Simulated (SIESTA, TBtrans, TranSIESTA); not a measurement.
# 5 layers of Rh in Cu(100), on the host's in-plane sites (relaxed at zero bias, lead layers held): electron transport, part 2 of 3

Which level of theory is enough for the transmission of 5 layers of Rh in Cu(100), on the host's in-plane sites (relaxed at zero bias, lead layers held)? The current runs along the third cell vector; the first and last atoms are layers of the leads.

SIESTA 5.4.2, TranSIESTA 5.4.2 and TBtrans 5.4.2; PBE, numerical atomic orbitals (DZP), PseudoDojo norm-conserving files converted to PSML; other levels are named step by step (the session's first sound run).

So far. Step 2 (Relaxing the channel): The path lists 11 of the run's 12 geometries; the energy of the last one is missing from the table. From the first geometry to the last the energy changes by -0.224 eV. Step 3 (The electrode): SIESTA lists orbital radii in bohr. The longest on the lead's atoms, 6.29 bohr, is 3.33 Å, so two such orbitals overlap up to 6.66 Å; the nearest atoms of layers two apart are 9.28 Å apart.

In doubt: a PseudoDojo file used here is known to give poor structures and forces, which bears on pressures, cells, forces and phonons.

## 4. Self-consistent junction, 0 V

This step: PBE, numerical atomic orbitals (DZP), PseudoDojo norm-conserving files converted to PSML; open system by non-equilibrium Green functions (TranSIESTA 5.4.2).

System of this step: 5 layers of Rh in Cu(100), on the host's in-plane sites as built, then relaxed. The cell holds 18 atoms: 13 Cu and 5 Rh. Cell: a = 2.574 Å, b = 2.574 Å, c = 34.261 Å, α = 90.0°, β = 90.0°, γ = 90.0°. Regions: left electrode layer, 4 atoms (4 Cu); scattering region, 10 atoms (5 Cu and 5 Rh); right electrode layer, 4 atoms (4 Cu). The structure's axis is c.

Now the junction itself. A periodic cycle gives a start, then the density is found from Green functions with open boundaries, summed on a complex contour that starts below the deepest valence shell.

Input file DEV.fdf:

```
SystemLabel DEV
NumberOfAtoms 18
NumberOfSpecies 2
%block ChemicalSpeciesLabel
  1 29 Cu
  2 45 Rh
%endblock ChemicalSpeciesLabel
LatticeConstant 1.0 Ang
%block LatticeVectors
  2.573869 0.000000 0.000000
  0.000000 2.573869 0.000000
  0.000000 0.000000 34.260676
%endblock LatticeVectors
AtomicCoordinatesFormat Ang
%block AtomicCoordinatesAndAtomicSpecies
  0.000000 0.000000 0.910000 1
  1.286934 1.286934 2.730000 1
  0.000000 0.000000 4.550000 1
  1.286934 1.286934 6.370000 1
  0.000000 0.000001 8.310881 1
  1.286933 1.286933 10.200871 1
  -0.000004 -0.000003 12.195090 2
  1.286931 1.286931 14.191396 2
  -0.000004 -0.000004 16.220987 2
  1.286931 1.286931 18.249435 2
  0.000012 0.000012 20.247268 2
  1.286934 1.286934 22.238144 1
  -0.000000 -0.000000 24.114815 1
  1.286934 1.286935 26.013101 1
  0.000000 0.000000 27.890676 1
  1.286934 1.286934 29.710676 1
  0.000000 0.000000 31.530676 1
  1.286934 1.286934 33.350676 1
%endblock AtomicCoordinatesAndAtomicSpecies
XC.Functional GGA
XC.Authors PBE
PAO.BasisSize DZP
PAO.EnergyShift 0.01 Ry
PAO.SplitNorm 0.15
Mesh.Cutoff 300 Ry
ElectronicTemperature 300 K
Spin non-polarized
MaxSCFIterations 200
SCF.MustConverge true
SCF.DM.Tolerance 0.002
SCF.H.Tolerance 0.03 eV
TS.SCF.DM.Tolerance 0.0001
TS.SCF.H.Tolerance 2.205e-04 Ry
SCF.Mixer.Method Pulay
SCF.Mixer.Weight 0.05
SCF.Mixer.History 10
WriteMullikenPop 1
%block kgrid.MonkhorstPack
  10 0 0 0.0
  0 10 0 0.0
  0 0 2 0.0
%endblock kgrid.MonkhorstPack
%block TS.Elecs
  Left
  Right
%endblock TS.Elecs
%block TS.Elec.Left
  HS ELEC.TSHS
  DM-init bulk
  chemical-potential Left
  semi-inf-direction -A3
  electrode-position 1
  bulk true
  Eta 0.0001 eV
  Out-of-core true
  tbt.Out-of-core false
%endblock TS.Elec.Left
%block TS.Elec.Right
  HS ELEC.TSHS
  DM-init bulk
  chemical-potential Right
  semi-inf-direction +A3
  electrode-position end -1
  bulk true
  Eta 0.0001 eV
  Out-of-core true
  tbt.Out-of-core false
%endblock TS.Elec.Right
%block TS.ChemPots
  Left
  Right
%endblock TS.ChemPots
%block TS.ChemPot.Left
  mu V/2
  contour.eq
    begin
      C-Left
      T-Left
    end
%endblock TS.ChemPot.Left
%block TS.Contour.C-Left
  part circle
  from -130.0 eV + V/2 to -10 kT + V/2
  points 40
  method g-legendre
%endblock TS.Contour.C-Left
%block TS.Contour.T-Left
  part tail
  from prev to inf
  points 10
  method g-fermi
%endblock TS.Contour.T-Left
%block TS.ChemPot.Right
  mu -V/2
  contour.eq
    begin
      C-Right
      T-Right
    end
%endblock TS.ChemPot.Right
%block TS.Contour.C-Right
  part circle
  from -130.0 eV - V/2 to -10 kT - V/2
  points 40
  method g-legendre
%endblock TS.Contour.C-Right
%block TS.Contour.T-Right
  part tail
  from prev to inf
  points 10
  method g-fermi
%endblock TS.Contour.T-Right
TS.Elecs.Neglect.Principal true
TS.Contours.Eq.Pole 2.5 eV
%block TS.Contours.nEq
  neq
%endblock TS.Contours.nEq
%block TS.Contour.nEq.neq
  part line
  from -|V|/2 - 5 kT to |V|/2 + 5 kT
  delta 0.02 eV
  method mid-rule
%endblock TS.Contour.nEq.neq
Diag.ParallelOverK true
SaveElectrostaticPotential true
DM.UseSaveDM true
SolutionMethod transiesta
TS.Voltage 0 eV
TS.SCF.dQ.Converge false
TS.Contours.nEq.Eta 0.005 eV
```

Started as:

```sh
$ OMP_NUM_THREADS=1 mpirun -n 4 siesta DEV.fdf > dzp.scf0.out
```

The program printed:

```text
[set-up: chosen lines alone; mixer, timer, moment and ruler lines and repeats of a warning are left out throughout]
                           *  WELCOME TO SIESTA  *
reinit: Reading from file DEV.fdf
reinit: System Label: DEV
Semicore shell(s) with  8 electrons included in the valence for Cu
Semicore shell(s) with  8 electrons included in the valence for Rh
# WARNING: This information might be incomplete!
siesta: System type = bulk
initatomlists: Number of atoms, orbitals, and projectors:     18   342   324
redata: Spin configuration                          = none
redata: Mesh Cutoff                                 =   300.0000 Ry
redata: Max. number of SCF Iter                     =      200
Total number of electrons:   332.000000
siesta: k-grid: Number of k-points = 116
Electrode: Left has very few k-points in the semi-infinite direction, at least 20 is recommended.
ts: Voltage                                         =    0.0000 Volts
ts: Electronic temperature                          =  300.000000 K
ts: Solution method                                 =    BTD
ts:           >> Electrodes <<
ts: >> Left
ts:   Semi-infinite direction for electrode         = negative wrt. E3
ts:   Chemical shift                                =    0.000000 eV
ts:   Electronic temperature                        =  300.000000 K
ts:   Bulk H, S in electrode region                 =    T
ts: >> Right
ts:   Semi-infinite direction for electrode         = positive wrt. E3
ts:   Chemical shift                                =    0.000000 eV
ts:   Electronic temperature                        =  300.000000 K
ts:   Bulk H, S in electrode region                 =    T
ts:            >> Residual contour <<
ts:    Number of poles                              =   16
ts:          >> Equilibrium contour <<
 Left principal cell is perfect!
 Right principal cell is perfect!
Attempting to read DM, EDM from TSDE file... Failed...
Attempting to read DM from file... Failed...
transiesta: Initialization run using siesta
InitMesh: MESH = 30 x 30 x 360 = 324000
InitMesh: Mesh cutoff (required, used) =   300.000   305.151 Ry
[...]
iscf     Eharris(eV)        E_KS(eV)     FreeEng(eV)     dDmax    Ef(eV) dHmax(eV)
   scf:    1   -62513.740608   -76205.159334   -76205.267140  2.962299  3.144132**********
   scf:    2   686361.548304   149225.303949   149225.296867 78.004122 37.654489**********
   scf:    3  -146371.551003   -57114.984944   -57115.010929 76.979001  7.765655**********
   scf:    4   -89342.268816   -80604.146250   -80604.174882  2.847915  4.381761900.128737
   scf:    5   -81645.894876   -81373.068581   -81373.104492  0.345841  3.805863714.565724
   scf:    6   -74464.478811   -81078.545137   -81078.625775  0.724756  1.355529748.819316
   scf:    7   -79297.732528   -80369.826903   -80369.902535  0.233294  0.994573945.331720
   scf:    8   -81477.842443   -81078.028681   -81078.093844  0.309745  0.272836821.876407
   scf:    9   -76617.230033   -81806.457884   -81806.482951  0.891348  1.788604671.049133
   scf:   10   -64133.374444   -78165.263253   -78165.322580  0.826250 -0.825497**********
   scf:   11   -81240.561763   -82879.441409   -82879.466280  0.792766 -0.944707217.291549
   scf:   12   -81876.833694   -82746.452635   -82746.481989  0.241537 -2.317964308.613729
[... 58 further cycles ...]
ts-scf:   37   134691.387456   134691.841503   134691.841503  0.023673 -1.992608 16.648996
ts-q:         D        E1        C1        E2        C2         dQ
ts-q:     0.023    75.651    -0.035    75.651    -0.036 -0.180E+03
ts-scf:   38   134691.795660   134691.869686   134691.869686  0.000791 -1.992608 15.000472
ts-q:     0.023    75.651    -0.035    75.651    -0.036 -0.180E+03
ts-scf:   39   134691.865221   134691.879150   134691.879150  0.000294 -1.992608 15.528228
ts-q:     0.023    75.651    -0.035    75.651    -0.036 -0.180E+03
ts-scf:   40   134691.950329   134691.812052   134691.812052  0.002792 -1.992608  6.408603
ts-q:     0.023    75.651    -0.035    75.651    -0.036 -0.180E+03
ts-scf:   41   134691.809122   134691.814220   134691.814220  0.000075 -1.992608  6.060316
ts-q:     0.023    75.651    -0.035    75.651    -0.036 -0.180E+03
ts-scf:   42   134691.775575   134691.859811   134691.859811  0.001576 -1.992608  0.440720
ts-q:     0.023    75.651    -0.035    75.651    -0.036 -0.180E+03
ts-scf:   43   134691.859808   134691.859984   134691.859984  0.000011 -1.992608  0.423349
ts-q:     0.023    75.651    -0.035    75.651    -0.036 -0.180E+03
ts-scf:   44   134691.857521   134691.864478   134691.864478  0.000235 -1.992608  0.042881
ts-q:     0.023    75.651    -0.035    75.651    -0.036 -0.180E+03
ts-scf:   45   134691.864462   134691.864486   134691.864486  0.000001 -1.992608  0.040645
ts-q:     0.023    75.651    -0.035    75.651    -0.036 -0.180E+03
ts-scf:   46   134691.864492   134691.864471   134691.864471  0.000011 -1.992608  0.019797
ts-q:     0.023    75.651    -0.035    75.651    -0.036 -0.180E+03
ts-scf:   47   134691.864755   134691.864370   134691.864370  0.000004 -1.992608  0.003174
ts-q:     0.023    75.651    -0.035    75.651    -0.036 -0.180E+03
ts-scf:   48   134691.864371   134691.864371   134691.864371  0.000000 -1.992608  0.002998
SCF Convergence by DM+H criterion
max |DM_out - DM_in|         :     0.0000000576
max |H_out - H_in|      (eV) :     0.0029981079
     Q(TS) - Q(dev)          :  -180.3964428778
SCF cycle converged after 48 iterations
[...]
siesta: E_KS(eV) =           146344.4431
[...]
transiesta: Charge distribution, target =    332.00000
Total charge                  [Q]  :    151.60356
Device                        [D]  :      0.02321
Left                          [E1] :    75.65103
Left                 / device [C1] :    -0.03502
Right                         [E2] :    75.65103
Right                / device [C2] :    -0.03567
Other                         [O]  :      0.34897
Excess charge                [dQ]  : -1.80396E+02
[...]
siesta: Final energy (eV):
siesta:  Band Struct. = -195956.667971
siesta:       Kinetic =   18917.318646
siesta:       Hartree =-1210210.531169
siesta:         Edftu =       0.000000
siesta:       Eso     =       0.000000
siesta:    Ext. field =       0.000000
siesta:         Exch. =   -6184.962316
siesta:         Corr. =    -302.888304
siesta:     Bulk bias =       0.000000
siesta:   Exch.-corr. =   -6487.850619
siesta:  Ion-electron = 1384022.787853
siesta:       Ion-ion =  -39897.281641
siesta:       Ekinion =       0.000000
siesta: D3 dispersion =       0.000000
siesta:         Total =  146344.443070
ts:         E-dN  =       0.000000
ts:     Band Stru =     117.355699
ts:       Kinetic =       1.005573
ts:      Ion-elec = 1391286.522228
ts:         Total =  134691.864371
siesta:         Fermi =      -1.992608
siesta: Atomic forces (eV/Ang):
siesta:      1    0.000100    0.000100  -36.465160
siesta:      2   -0.000420   -0.000420 -117.780169
siesta:      3    0.001110    0.001143  -35.132138
siesta:      4   -0.000624   -0.000512 -260.797706
siesta:      5   -0.000402   -0.000774************
siesta:      6   -0.000012    0.000323************
siesta:      7    0.000407    0.000152-7846.074916
siesta:      8   -0.000095    0.000025-4827.780060
siesta:      9    0.000109    0.000109-1889.212427
siesta:     10    0.001795    0.001796 1051.184938
siesta:     11   -0.003531   -0.003532 4066.808357
siesta:     12    0.001795    0.001803 8472.686522
siesta:     13   -0.000207   -0.00000413092.488295
siesta:     14    0.000116   -0.00013317466.583942
siesta:     15    0.000829    0.000855  273.030832
siesta:     16   -0.001192   -0.001159   23.726603
siesta:     17    0.000488    0.000488  130.380055
siesta:     18   -0.000133   -0.000133   47.741238
siesta: ----------------------------------------
siesta:    Tot    0.000132    0.000126    0.072565
[...]
WARNING: BASIS_ENTHALPY and BASIS_HARRIS_ENTHALPY files are deprecated. They will be removed in future releases.
[...]
Mulliken Atomic Populations:
Atom #   charge [q] valence [e]  Species
     1    -0.000001   19.000001  Cu
     2    -0.000131   19.000131  Cu
     3    -0.020209   19.020209  Cu
     4     0.212335   18.787665  Cu
     5    19.005502   -0.005502  Cu
     6    19.000708   -0.000708  Cu
     7    17.000047   -0.000047  Rh
     8    17.000004   -0.000004  Rh
     9    17.000001   -0.000001  Rh
    10    17.000000   -0.000000  Rh
    11    17.000001   -0.000001  Rh
    12    19.000084   -0.000084  Cu
    13    19.000685   -0.000685  Cu
    14    19.005099   -0.005099  Cu
    15     0.214067   18.785933  Cu
    16    -0.021680   19.021680  Cu
    17    -0.000070   19.000070  Cu
    18     0.000001   18.999999  Cu
--------------------
 Total   180.396443
[...]
Job completed
Job completed
```

Elapsed: 10 min, on 4 MPI ranks of Arm Neoverse V1, shared host; peak memory 0.99 GiB.

The run finished; it serves as a test, and its numbers are not taken as the result.

The cycle met its tolerances with 180 electrons missing, so this case is not a sound solution and its transmission is not used. The charge balance is the check that shows it.

## 5. Self-consistent junction, 0 V, case periodic cell

This step: PBE, numerical atomic orbitals (DZP), PseudoDojo norm-conserving files converted to PSML; periodic run of the junction (SIESTA 5.4.2).

Changed here: periodic cell. A periodic run needs no contour and no self-energies in its cycle; at zero bias it agrees with the open one where the leads screen well.

DEV.fdf, as its differences from that of step 4:

```diff
@@ -44,6 +44,4 @@
 SCF.MustConverge true
-SCF.DM.Tolerance 0.002
-SCF.H.Tolerance 0.03 eV
-TS.SCF.DM.Tolerance 0.0001
-TS.SCF.H.Tolerance 2.205e-04 Ry
+SCF.DM.Tolerance 0.0001
+SCF.H.Tolerance 0.001 eV
 SCF.Mixer.Method Pulay
@@ -141,5 +139,3 @@
 DM.UseSaveDM true
-SolutionMethod transiesta
-TS.Voltage 0 eV
-TS.SCF.dQ.Converge false
-TS.Contours.nEq.Eta 0.005 eV
+SolutionMethod diagon
+TS.HS.Save true
```

Started as:

```sh
$ OMP_NUM_THREADS=1 mpirun -n 4 siesta DEV.fdf > periodic.scf0.out
```

The program printed:

```text
[...]
initatomlists: Number of atoms, orbitals, and projectors:     18   342   324
siesta: k-grid: Number of k-points = 116
Attempting to read DM from file... Failed...
InitMesh: MESH = 30 x 30 x 360 = 324000
[...]
iscf     Eharris(eV)        E_KS(eV)     FreeEng(eV)     dDmax    Ef(eV) dHmax(eV)
[...]
scf:   31   -83010.818335   -83010.818334   -83010.842768  0.000059 -1.741527  0.001527
   scf:   32   -83010.818334   -83010.818334   -83010.842768  0.000049 -1.741544  0.002770
   scf:   33   -83010.818335   -83010.818335   -83010.842768  0.000056 -1.741569  0.001952
   scf:   34   -83010.818337   -83010.818336   -83010.842769  0.000074 -1.741484  0.000779
[...]
SCF Convergence by DM+H criterion
max |DM_out - DM_in|         :     0.0000743437
max |H_out - H_in|      (eV) :     0.0007791228
SCF cycle converged after 34 iterations
siesta:         Total =  -83010.818336
siesta:         Fermi =      -1.741484
Job completed
```

It took 3.2 min on 4 MPI ranks; peak memory 0.99 GiB.

Counted from each run's Fermi level, the end layer's on-site energies lie 0.046 eV from those of the bulk electrode, a small step on average.

## 6. Transmission at zero bias

This step: PBE, numerical atomic orbitals (DZP), PseudoDojo norm-conserving files converted to PSML; Hamiltonian of the periodic cell between leads' self-energies (TBtrans 5.4.2).

With the Hamiltonian fixed, the transmission follows on an energy grid along the real axis; no further self-consistency is needed.

Input file TBT.fdf:

```
TS.Voltage 0 eV
TBT.HS DEV.TSHS
%block TBT.k
  20 0 0 0.0
  0 20 0 0.0
  0 0 1 0.0
%endblock TBT.k
%block TBT.Contour.line
  from -0.62 eV to 0.62 eV
  delta 0.04 eV
  method mid-rule
%endblock TBT.Contour.line
TBT.T.Bulk true
TBT.DOS.Gf true
TBT.T.Eig 0
TBT.Elecs.Eta 0.0001 eV
%include DEV.fdf
```

Started as:

```sh
$ OMP_NUM_THREADS=1 mpirun -n 4 tbtrans TBT.fdf > periodic.tbt0.out
```

The program printed:

```text
[set-up: chosen lines alone; mixer, timer, moment and ruler lines and repeats of a warning are left out throughout]
                           *  WELCOME TO TBtrans  *
reinit: Reading from file TBT.fdf
reinit: System Label: DEV
tbt: Number of transport k-points = 202
tbt: Electronic temperature (reference)             =  300.0000 K
tbt: No applied bias
tbt:           >> Electrodes <<
tbt: >> Left
tbt:   Chemical shift                               =    0.000000 eV
tbt:   Electronic temperature                       =  300.000000 K
tbt:   Electrode self-energy imaginary Eta          =  0.1000E-03 eV
tbt: >> Right
tbt:   Chemical shift                               =    0.000000 eV
tbt:   Electronic temperature                       =  300.000000 K
tbt:   Electrode self-energy imaginary Eta          =  0.1000E-03 eV
ts:              >> TBtrans contour <<
 Left principal cell is perfect!
 Right principal cell is perfect!
Region (10): [A]-device
  [ 5 -- 14 ]
  [ 1 -- 4 ]
  [ 5 -- 8 ]
  [ 15 -- 18 ]
  [ 11 -- 14 ]
Region (4): [TRI] device region
tbt: [memory] sum of electrode and sparse: 6.638 MB
tbt: Estimated file size of DEV.TBT.nc: 8.253 MB
[...]
Currents (ensure entire Fermi function window):
Left -> Right, V [V] / I [A]:  0.00000     V /  0.00000     A
Left -> Right, V [V] / P [W]:  0.00000     V /  0.00000     W
```

It took 88 s on 4 MPI ranks; peak memory 0.2 GiB.

This step gave:

```
transmission at the Fermi level : 0.5584
open channels of the lead       : 0.8922
conductance                     : 0.5644 G₀
conductance per area            : 6.60e14 S/m²
```

One spin. Table of transmission by energy, zero at the Fermi level:

```tsv
energy (eV)	transmission
-0.600	0.464
-0.560	0.484
-0.480	0.417
-0.440	0.470
-0.360	0.523
-0.320	0.539
-0.240	0.559
-0.200	0.549
-0.160	0.570
-0.120	0.578
-0.080	0.570
-0.040	0.554
0.000	0.558
0.040	0.568
0.080	0.596
0.120	0.596
0.160	0.590
0.200	0.585
0.240	0.569
0.320	0.527
0.360	0.508
0.440	0.500
0.480	0.543
0.560	0.617
0.600	0.615
```

At the mean Fermi level; k in fractions of b1, b2. Transmission by k, the first 40 of 202 rows:

```tsv
k1	k2	weight	t
-0.45	0	0.005	0.8205
-0.4	0	0.005	0.9187
-0.35	0	0.005	0.0848
-0.3	0	0.005	0.9453
-0.25	0	0.005	0.9502
-0.2	0	0.005	0.9285
-0.15	0	0.005	0.9375
-0.1	0	0.005	0.9793
-0.05	0	0.005	0.5121
0	0	0.0025	0.9923
0.5	0	0.0025	6.66e-11
-0.45	0.05	0.005	0.08308
-0.4	0.05	0.005	0.966
-0.35	0.05	0.005	0.9227
-0.3	0.05	0.005	0.002712
-0.25	0.05	0.005	0.08733
-0.2	0.05	0.005	0.6745
-0.15	0.05	0.005	0.9452
-0.1	0.05	0.005	0.2231
-0.05	0.05	0.005	0.3642
0	0.05	0.005	0.5121
0.05	0.05	0.005	0.3642
0.1	0.05	0.005	0.2231
0.15	0.05	0.005	0.9452
0.2	0.05	0.005	0.6745
0.25	0.05	0.005	0.08733
0.3	0.05	0.005	0.002712
0.35	0.05	0.005	0.9227
0.4	0.05	0.005	0.966
0.45	0.05	0.005	0.08308
0.5	0.05	0.005	5.23e-10
-0.45	0.1	0.005	0.1964
-0.4	0.1	0.005	0.5215
-0.35	0.1	0.005	0.7543
-0.3	0.1	0.005	0.97
-0.25	0.1	0.005	0.9748
-0.2	0.1	0.005	0.9456
-0.15	0.1	0.005	0.6421
-0.1	0.1	0.005	0.9702
-0.05	0.1	0.005	0.2231
```

Mulliken DOS an atom, one spin over height of the atomic layer and energy from the Fermi level.

Ten even steps from '0' (0.04 states/eV) to '9' (1.77 states/eV), each cell a mean:
```
1022122001
2012221001
2034443001
2034443001
3033333001
2023332001
2023232001
2022222001
2033233001
1022222001
1033233001
1022122001
1032224001
1043224001
1032123001
1021112001
1599999501
1132323101
1032323102
1132323102
1022223102
1033233102
```
Columns: height of the atomic layer (Å) from 8.31 to 26.0; rows upwards: energy from the Fermi level (eV) from -0.6 to 0.6.

One spin. Open channels of the lead against energy, zero at the Fermi level:

```tsv
energy (eV)	open channels of the lead
-0.600	0.832
-0.560	0.852
-0.520	0.852
-0.480	0.862
-0.440	0.862
-0.400	0.882
-0.360	0.882
-0.320	0.882
-0.280	0.882
-0.240	0.882
-0.200	0.852
-0.160	0.852
-0.120	0.892
-0.080	0.892
-0.040	0.912
0.000	0.892
0.040	0.892
0.080	0.892
0.120	0.912
0.160	0.912
0.200	0.912
0.240	0.912
0.280	0.932
0.320	0.952
0.360	0.952
0.400	0.952
0.440	0.952
0.480	0.952
0.520	0.952
0.560	0.972
0.600	0.972
```

One spin; device region. The density of states, device by energy, zero at the Fermi level; read off at these points:

```tsv
energy (eV)	density of states, device (states/eV)
-0.600	4.72
-0.560	3.62
-0.520	3.62
-0.480	4.22
-0.440	4.10
-0.400	4.44
-0.360	3.52
-0.320	15.2
-0.280	3.10
-0.240	2.77
-0.200	3.32
-0.160	3.61
-0.120	4.69
-0.080	3.76
-0.040	3.58
0.000	3.34
0.040	4.12
0.080	2.91
0.120	4.29
0.160	4.31
0.200	3.24
0.240	3.31
0.280	4.28
0.320	3.67
0.360	4.33
0.400	4.83
0.440	4.63
0.480	5.06
0.520	3.39
0.560	3.24
0.600	2.89
```

The conductance is 0.564 G0. The layers next to the electrodes carry up to 2.9 times the density of states of their neighbours, as a mean over the energy window, which a clean join to the bulk electrodes would not give, so these densities of states aren't the junction's own. In two junctions of this kind that were run again with their own Hamiltonian in the electrode layers, the excess vanished and the conductance moved by 4 and 5 % (one of them with a smaller broadening too); single k-points can move more. By hand: With G0 = 2e²/h = 77.48 µS, G = 0.564 × 77.48 µS = 43.7 µS, a resistance of 22.9 kΩ a cell. Per area that is a resistance of 0.00151 Ω µm², or 0.562 fΩ m² once the contact resistance of the lead's 0.8969 channels (thermal mean) is taken off.

(Part 2 of 3 ends here.)

[Logs are printed without paths, hosts, clocks, repeated set-up lines and the standing remarks that a program may print on its own settings, such as how far it seeks lower states.]

[Hosts, paths, dates, database ids (printed as entryN), source tags and the programs' standing remarks are cut or masked in the printed files.]

[The hand estimate by Mott's formula is printed only where it lies within 25 % of the full integral.]
